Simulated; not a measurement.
# Twisted Zr2CO2 MXene alternating trilayer, 21.79° (105 atoms): cost and accuracy of settings, part 2 of 2

One fixed geometry of twisted Zr2CO2 MXene alternating trilayer, 21.79° (105 atoms) is solved on a ladder of settings. A setting counts as converged where the r.m.s. difference of forces stays under 1 % of the r.m.s. force.

Kohn-Sham DFT, PBE+D3(BJ), PAW (set soft_2), plane waves.

The cell: 21 C, 42 Zr and 42 O. Beside vacuum, support functions can miss their usual error bounds without a warning.

So far. Step 6 (Cutoff 200 eV): Forces differ from the reference by 117 meV/Å r.m.s., 36 % of their size, far over a tolerance of 1 %; the energy by +3194 meV/atom and the gap by -0.089 eV. The setting is coarser than the default on purpose. Step 7 (Γ point alone): Forces differ from the reference by 79 meV/Å r.m.s., 24 % of their size, far over a tolerance of 1 %; the energy by -0.21 meV/atom and the gap by +0.52 eV. The setting is coarser than the default on purpose.

## (9) What the reference run shows

The comparisons rest on this run, so its electronic structure is set out here.

Length of the force by element:

| element | coordination | atoms | mean length of the force (eV/Å) | spread | least | most |
| --- | --- | --- | --- | --- | --- | --- |
| C | all | 21 | 0.255 | 0.0855 | 0.121 | 0.537 |
| O | all | 42 | 0.299 | 0.118 | 0.0761 | 0.582 |
| Zr | all | 42 | 0.789 | 0.155 | 0.388 | 1.15 |

Löwdin charges by element (they lack the spilled electrons, 0.032 e an atom on average):

| element | coordination | atoms | mean charge (e) | spread | least | most |
| --- | --- | --- | --- | --- | --- | --- |
| C | all | 21 | -0.899 | 0.0028 | -0.905 | -0.895 |
| O | all | 42 | -0.631 | 0.005 | -0.640 | -0.621 |
| Zr | all | 42 | 1.16 | 0.0061 | 1.15 | 1.17 |

By region:

| region | atoms | mean length of the force (eV/Å) |
| --- | --- | --- |
| layer 1 | 35 | 0.437 |
| layer 2 | 35 | 0.533 |
| layer 3 | 35 | 0.489 |

States in the cell by windows of 0.5 eV, zero at the Fermi level; the larger projections on atomic orbitals stand beside the total:

| from (eV) | to (eV) | total | O p | Zr d | layer 2 | layer 1 | layer 3 | C p |
| --- | --- | --- | --- | --- | --- | --- | --- | --- |
| -10 | -9.5 | 27.3 | 0.3 | 6.7 | 9.6 | 8.6 | 9.0 | 0.1 |
| -9.5 | -9 | 4.9 | 0.0 | 1.4 | 0.3 | 2.6 | 2.0 | 0.0 |
| -9 | -6.5 | 0.0 | 0.0 | 0.0 | 0.0 | 0.0 | 0.0 | 0.0 |
| -6.5 | -6 | 0.5 | 0.2 | 0.2 | 0.4 | 0.1 | 0.0 | 0.1 |
| -6 | -5.5 | 20.3 | 10.2 | 5.8 | 7.9 | 6.5 | 5.9 | 2.4 |
| -5.5 | -5 | 60.5 | 37.4 | 16.0 | 20.4 | 20.1 | 19.7 | 3.3 |
| -5 | -4.5 | 69.2 | 46.5 | 16.6 | 23.6 | 22.8 | 22.5 | 3.4 |
| -4.5 | -4 | 67.8 | 48.5 | 12.0 | 21.6 | 22.8 | 22.9 | 3.6 |
| -4 | -3.5 | 33.7 | 26.4 | 3.6 | 9.6 | 11.2 | 12.5 | 1.5 |
| -3.5 | -3 | 8.6 | 1.8 | 2.5 | 3.6 | 2.5 | 2.5 | 3.8 |
| -3 | -2.5 | 33.2 | 9.1 | 9.6 | 11.2 | 10.8 | 10.9 | 12.8 |
| -2.5 | -2 | 22.3 | 4.7 | 6.3 | 7.1 | 7.5 | 7.4 | 10.1 |
| -2 | -1.5 | 42.9 | 10.2 | 9.7 | 14.4 | 13.7 | 14.2 | 21.0 |
| -1.5 | -1 | 16.8 | 5.1 | 2.9 | 4.7 | 6.0 | 5.8 | 7.8 |
| -1 | -0.5 | 2.0 | 0.5 | 0.4 | 0.5 | 0.8 | 0.7 | 1.1 |
| -0.5 | 0 | 0.3 | 0.1 | 0.0 | 0.0 | 0.2 | 0.1 | 0.2 |
| 0 | 0.5 | 0.9 | 0.2 | 0.6 | 0.7 | 0.0 | 0.1 | 0.0 |
| 0.5 | 1 | 14.9 | 3.4 | 10.3 | 5.3 | 4.5 | 4.7 | 0.5 |
| 1 | 1.5 | 22.6 | 3.1 | 17.6 | 6.9 | 7.7 | 7.5 | 1.1 |
| 1.5 | 2 | 9.0 | 1.1 | 7.0 | 2.5 | 3.2 | 3.1 | 0.5 |
| 2 | 2.5 | 17.0 | 1.7 | 12.9 | 6.6 | 4.9 | 5.1 | 1.6 |
| 2.5 | 3 | 38.4 | 2.4 | 32.0 | 13.3 | 12.6 | 12.0 | 2.4 |

The curve was stored every 0.10 eV, coarse against its broadening of 0.08 eV, so these counts are rough.

Between -26 and -10 eV lie 94 more states.

The stored curve holds about 504 of the 840 electrons; the rest, give or take the few that broadening carries across the Fermi level, lie in deeper levels below its range.

The levels nearest the highest filled one (over half full), pooled over k-points and spins:

| level less the highest filled one (eV) | occupation |
| --- | --- |
| -0.119 | 2 |
| -0.118 | 2 |
| -0.0413 | 2 |
| -0.0221 | 2 |
| -0.0164 | 2 |
| 0 | 2 |
| 1.01 | 0 |
| 1.02 | 0 |
| 1.02 | 0 |
| 1.08 | 0 |
| 1.08 | 0 |
| 1.09 | 0 |

Planar average of the electrostatic potential energy along the normal, with the Fermi level as zero, after a running mean with a triangular window 4 Å wide at its base:

| height (Å) | potential energy (eV) |
| --- | --- |
| 0.0 | 5.12 |
| 0.9 | 5.12 |
| 1.7 | 5.11 |
| 2.6 | 5.11 |
| 3.6 | 4.94 |
| 4.5 | 3.22 |
| 5.4 | -1.92 |
| 6.3 | -8.26 |
| 7.1 | -10.75 |
| 8.0 | -9.71 |
| 8.9 | -10.04 |
| 9.9 | -10.21 |
| 10.8 | -5.31 |
| 11.7 | 0.24 |
| 12.5 | -0.25 |
| 13.4 | -6.18 |
| 14.3 | -10.56 |
| 15.2 | -10.20 |
| 16.2 | -9.95 |
| 17.1 | -10.83 |
| 17.9 | -7.57 |
| 18.8 | -1.45 |
| 19.7 | 0.52 |
| 20.6 | -4.18 |
| 21.4 | -9.65 |
| 22.5 | -10.29 |
| 23.3 | -9.69 |
| 24.2 | -10.66 |
| 25.1 | -9.03 |
| 26.0 | -3.04 |
| 26.8 | 2.64 |
| 27.7 | 4.85 |
| 28.7 | 5.12 |
| 29.6 | 5.12 |
| 30.5 | 5.12 |
| 31.3 | 5.12 |

Valence density in the ca plane at fractional y = 0.041, with atoms of Zr and O and C within 0.2 Å of it. It is the smooth field of the valence electrons, not physical close to the nuclei.

Values in e/Å³, 13 rows by 16 columns, each cell a mean:
```
0.7 0.2 0.1 0.0 0.0 1.0 1.8 0.3 0.2 1.2 0.6 0.0 0.1 0.2 0.7 0.6
0.3 0.9 0.2 0.0 0.0 0.1 0.4 0.9 0.4 0.2 0.1 0.1 0.5 0.4 0.2 0.4
0.5 1.8 0.3 0.0 0.0 0.1 0.5 1.6 0.6 0.1 0.0 0.1 0.9 0.4 0.2 0.6
0.5 0.6 0.1 0.0 0.1 0.2 0.3 0.8 0.5 0.2 0.0 0.0 0.3 0.2 0.4 0.5
0.5 0.2 0.2 0.0 0.6 1.6 0.2 0.2 1.8 1.4 0.1 0.0 0.1 0.3 0.5 0.5
0.3 0.5 0.3 0.0 0.9 2.6 0.2 0.2 2.6 2.0 0.1 0.0 0.3 0.4 0.3 0.3
0.7 2.7 0.4 0.0 0.2 0.5 0.3 0.3 0.7 0.6 0.1 0.1 2.1 0.6 0.1 0.9
0.8 2.9 0.4 0.0 0.0 0.6 1.0 0.3 0.2 0.6 0.3 0.1 2.0 0.6 0.2 0.9
0.2 0.6 0.7 0.1 0.1 0.7 1.1 0.2 0.3 0.7 0.3 0.0 0.4 1.2 0.4 0.2
0.1 1.1 4.3 0.2 0.3 0.7 0.3 0.2 1.0 0.8 0.1 0.0 0.6 3.6 1.2 0.1
0.2 0.7 2.6 0.2 0.2 0.5 0.2 0.3 0.9 0.6 0.1 0.0 0.4 2.9 0.9 0.2
0.6 0.2 0.2 0.0 0.1 0.5 0.9 0.3 0.2 0.6 0.3 0.0 0.1 0.4 0.6 0.5
1.1 0.2 0.0 0.0 0.0 1.8 2.9 0.2 0.2 2.5 1.2 0.0 0.1 0.2 1.1 1.0
```
Columns run along c (16.0 Å, from fractional 0.27 to 0.78 of the cell), rows up along a (8.8 Å). Atoms in or near the plane, at fractional coordinates: O at (0.34, 0.24), C at (0.50, 0.80), Zr at (0.69, 0.24).

Electrostatic potential energy in the ca plane at fractional y = 0.041, with atoms of Zr and O and C within 0.2 Å of it. With pseudopotentials it is smooth inside the atoms' cores, unlike the true potential.

Values in eV, 13 rows by 16 columns, each cell a mean:
```
  5   6  -4   7  11   7   3  -3   2   5   9  11  12  12  12  12
-10   5   7  11  11   5   0   5  -2 -10   7  11  12  12  12  12
-37   1   8  10  11   1   3   6 -10 -25   5  11  12  12  12  12
 -6   0   3  10  11   8   5   6   0  -6   7  11  12  12  12  12
  5 -25 -18   8  10   6  -1   3   5   6   9  11  12  12  12  12
  4 -33 -25   7  10   5  -3   5   2  -3   8  11  12  12  12  12
  6  -9  -5   9  10 -14   2   6 -16 -32   3  11  12  12  12  12
  6   6   4  10  11 -13   4   7 -16 -33   2  11  12  12  12  12
  5   1   1   9  11   2 -16   1   2  -4   4  11  12  12  12  12
  5 -16  -9   9   9 -10 -40 -12   8  -9 -21  11  12  12  12  12
  6 -12  -7   9  10  -6 -36  -7   8  -3 -10  12  12  12  12  12
  6   4   2   9  11   6  -2  -1   4   6   9  11  12  12  12  12
  3   7 -19   0  11   9   7 -21  -9   7  10  11  12  12  12  12
```
Columns run along c (16.0 Å, from fractional 0.49 to 1.00 of the cell; values clipped at the 3rd and 97th percentile), rows up along a (8.8 Å). Atoms in or near the plane, at fractional coordinates: C at (0.50, 0.80), Zr at (0.69, 0.24), O at (0.81, 0.24).

Mean Löwdin charges: C -0.90, O -0.63, Zr +1.16 e (they miss 0.40 % of the electrons, so they add up to more than the cell's charge). The largest share in the top eV of filled states is C p (48 % of the projected weight), and in the lowest eV of empty states Zr d (76 % of the projected weight). The potential stands 5.63 eV above the highest filled level over the upper face and 5.62 eV under the lower one, a reading of the ionisation potential at this level.

## (10) Distances and neighbours

Bonds and neighbours are counted at the geometry of the runs.

Normalised to the volume that the atoms fill. Pair distribution functions g(r), in bins of 0.2 Å:

| r (Å) | total | O-O | O-Zr | O-C | Zr-Zr | Zr-C | C-C |
| --- | --- | --- | --- | --- | --- | --- | --- |
| 2.00 | 0.07 | 0.00 | 0.23 | 0.00 | 0.00 | 0.00 | 0.00 |
| 2.20 | 2.81 | 0.00 | 8.75 | 0.00 | 0.00 | 0.00 | 0.00 |
| 2.40 | 2.36 | 0.00 | 0.00 | 0.00 | 0.00 | 14.75 | 0.00 |
| 2.60 | 0.00 | 0.00 | 0.00 | 0.00 | 0.00 | 0.00 | 0.00 |
| 2.80 | 0.03 | 0.16 | 0.00 | 0.00 | 0.00 | 0.00 | 0.00 |
| 3.00 | 1.50 | 0.29 | 0.00 | 9.08 | 0.00 | 0.00 | 0.00 |
| 3.20 | 0.79 | 2.00 | 0.00 | 0.00 | 1.86 | 0.00 | 4.33 |
| 3.40 | 2.91 | 6.39 | 0.00 | 0.00 | 9.20 | 0.00 | 10.50 |
| 3.60 | 0.33 | 0.05 | 1.00 | 0.00 | 0.00 | 0.00 | 0.00 |
| 3.80 | 0.13 | 0.44 | 0.20 | 0.00 | 0.00 | 0.00 | 0.00 |
| 4.00 | 1.77 | 0.28 | 2.95 | 0.00 | 0.00 | 4.92 | 0.00 |
| 4.20 | 0.14 | 0.40 | 0.23 | 0.00 | 0.00 | 0.00 | 0.00 |
| 4.40 | 0.74 | 0.07 | 0.25 | 4.04 | 0.00 | 0.00 | 0.00 |
| 4.60 | 0.28 | 0.21 | 0.34 | 0.03 | 0.80 | 0.00 | 0.00 |
| 4.80 | 0.31 | 0.39 | 0.14 | 0.00 | 1.27 | 0.00 | 0.00 |
| 5.00 | 1.54 | 1.88 | 3.72 | 0.00 | 0.31 | 0.00 | 0.00 |
| 5.20 | 2.09 | 0.26 | 3.19 | 0.40 | 0.10 | 5.92 | 0.00 |
| 5.40 | 0.21 | 0.13 | 0.29 | 0.31 | 0.29 | 0.00 | 0.00 |
| 5.60 | 1.03 | 0.17 | 0.08 | 5.77 | 0.29 | 0.00 | 0.08 |
| 5.80 | 1.64 | 2.86 | 0.36 | 0.40 | 5.03 | 0.00 | 4.88 |
| 6.00 | 0.37 | 1.30 | 0.16 | 0.43 | 0.23 | 0.05 | 0.00 |
| 6.20 | 0.23 | 0.08 | 0.17 | 0.34 | 0.25 | 0.39 | 0.00 |
| 6.40 | 0.25 | 0.21 | 0.19 | 0.46 | 0.17 | 0.35 | 0.00 |
| 6.60 | 1.00 | 2.05 | 0.34 | 0.19 | 2.00 | 0.42 | 3.71 |
| 6.80 | 1.16 | 1.96 | 2.15 | 0.55 | 0.14 | 0.30 | 0.00 |
| 7.00 | 1.35 | 0.24 | 2.02 | 0.23 | 0.30 | 3.62 | 0.00 |
| 7.20 | 0.72 | 0.01 | 0.32 | 3.47 | 0.02 | 0.37 | 0.00 |
| 7.40 | 0.50 | 0.26 | 0.28 | 0.26 | 1.73 | 0.27 | 0.14 |

Bonds by pair of elements; cutoffs follow the first minimum of g(r), held within bounds set by covalent radii, and pairs that aren't listed don't count as bonded:

| pair A-B | cutoff (Å) | bonds | mean length (Å) | spread (Å) | shortest (Å) | B about A | A about B |
| --- | --- | --- | --- | --- | --- | --- | --- |
| O-Zr | 2.82 | 126 | 2.13 | 0.014 | 2.09 | 3 | 3 |
| Zr-C | 2.81 | 126 | 2.35 | 0.015 | 2.32 | 3 | 6 |

How many atoms have how many bonded neighbours:

| element | mean | 3 | 6 |
| --- | --- | --- | --- |
| C | 6 | 0 | 21 |
| O | 3 | 42 | 0 |
| Zr | 6 | 0 | 42 |

First main peaks of g(r), for some of the pairs, lie near 3.32 Å (O-O), 2.13 Å (O-Zr), 2.99 Å (O-C), 3.32 Å (Zr-Zr), 2.35 Å (Zr-C) and 3.31 Å (C-C). With the cutoffs above, all C atoms have 6, all O atoms have 3 and all Zr atoms have 6 bonded neighbours.

The surroundings of O55, picked at random, nearest first, numbered as they follow in the input and with coordinates relative to it.

| atom | x | y | z | distance (Å) | bonds | Löwdin charge (e) | Fx | Fy | Fz (eV/Å) |
| --- | --- | --- | --- | --- | --- | --- | --- | --- | --- |
| O55 | 0.00 | 0.00 | 0.00 | 0.00 | 3 | -0.63 | 0.00 | 0.00 | 0.27 |
| Zr58 | -1.88 | 0.37 | 0.92 | 2.13 | 6 | 1.16 | 0.33 | 0.09 | -0.66 |
| Zr53 | 0.61 | -1.81 | 0.93 | 2.13 | 6 | 1.16 | 0.32 | 0.37 | -0.75 |
| Zr68 | 1.27 | 1.45 | 0.95 | 2.15 | 6 | 1.15 | -0.16 | -0.21 | -0.93 |
| C41 | 1.88 | -0.35 | 2.29 | 2.98 | 6 | -0.90 | 0.16 | -0.06 | 0.17 |
| C51 | -1.24 | -1.44 | 2.31 | 2.99 | 6 | -0.90 | -0.18 | 0.05 | -0.20 |
| C66 | -0.61 | 1.82 | 2.29 | 2.99 | 6 | -0.90 | -0.06 | -0.15 | 0.02 |
| O9 | -1.20 | 0.78 | -2.86 | 3.20 | 3 | -0.64 | 0.01 | 0.01 | -0.30 |

The column of bonds counts only the pairs O-Zr within 2.82 Å, Zr-C within 2.81 Å; other neighbours, such as metal atoms beside each other in a compound, aren't counted, and periodic images can show an atom twice.

## (11) What came out

```json
{"free energy per atom": "-1952.1663 eV/atom", "r.m.s. force component": "0.3237 eV/Å", "gap (highest filled to lowest empty level)": "1.012 eV", "potential in mid-vacuum, over the Fermi level": "5.12 eV", "wall time of the 6 DFT runs": "48 min"}
```

**Reading.** No finished run tests a higher cutoff or a denser k-mesh on its own, so convergence there is open. Of the numerical variants, support functions low (0.34 %) stays within 1 % of the reference; cutoff 300 eV (9.0 %), Γ point alone (24 %) and cutoff 200 eV (36 %) lie over 1 %. The change to functional revPBE+D3(BJ) moves the forces by 48 meV/Å r.m.s. (15 %). Differences between support functions and plane waves include what basis error the plane-wave run still has.

Between filled and empty levels lie 1.01 eV (on the run's k-points); a semilocal functional tends to put such gaps too low. The potential stands 5.63 eV above the highest filled level over the upper face and 5.62 eV under the lower one, a reading of the ionisation potential at this level. With the cutoffs above, all C atoms have 6, all O atoms have 3 and all Zr atoms have 6 bonded neighbours.

Caveats: The geometry was built by rule, was displaced at random and isn't relaxed at this level: its force components are 0.32 eV/Å r.m.s.

Measured cost of this study's runs, whether or not they are used above (Zr2CO2, 105 atoms), all on 4 threads of Arm Neoverse V1, shared host:

| run | level | k-mesh | cutoff | wall time |
| --- | --- | --- | --- | --- |
| SCF and DOS | PBE+D3(BJ) | 3×3×1 | 420 eV | 13 min |
| SCF and DOS (altered settings) | PBE+D3(BJ) | 3×3×1 | 300 eV | 7.5 min |
| SCF | PBE+D3(BJ), low-accuracy support functions | 3×3×1 | 420 eV | 8.6 min |
| SCF and DOS | revPBE+D3(BJ) | 3×3×1 | 420 eV | 12 min |
| SCF and DOS (altered settings) | PBE+D3(BJ) | 3×3×1 | 200 eV | 5.9 min |
| SCF and DOS (altered settings) | PBE+D3(BJ) | 1×1×1 | 420 eV | 62 s |

[Logs are printed without paths, hosts, clocks, repeated set-up lines and the standing remarks that a program may print on its own settings, such as how far it seeks lower states.]

[Hosts, paths, dates, database ids (printed as entryN), source tags and the programs' standing remarks are cut or masked in the printed files.]
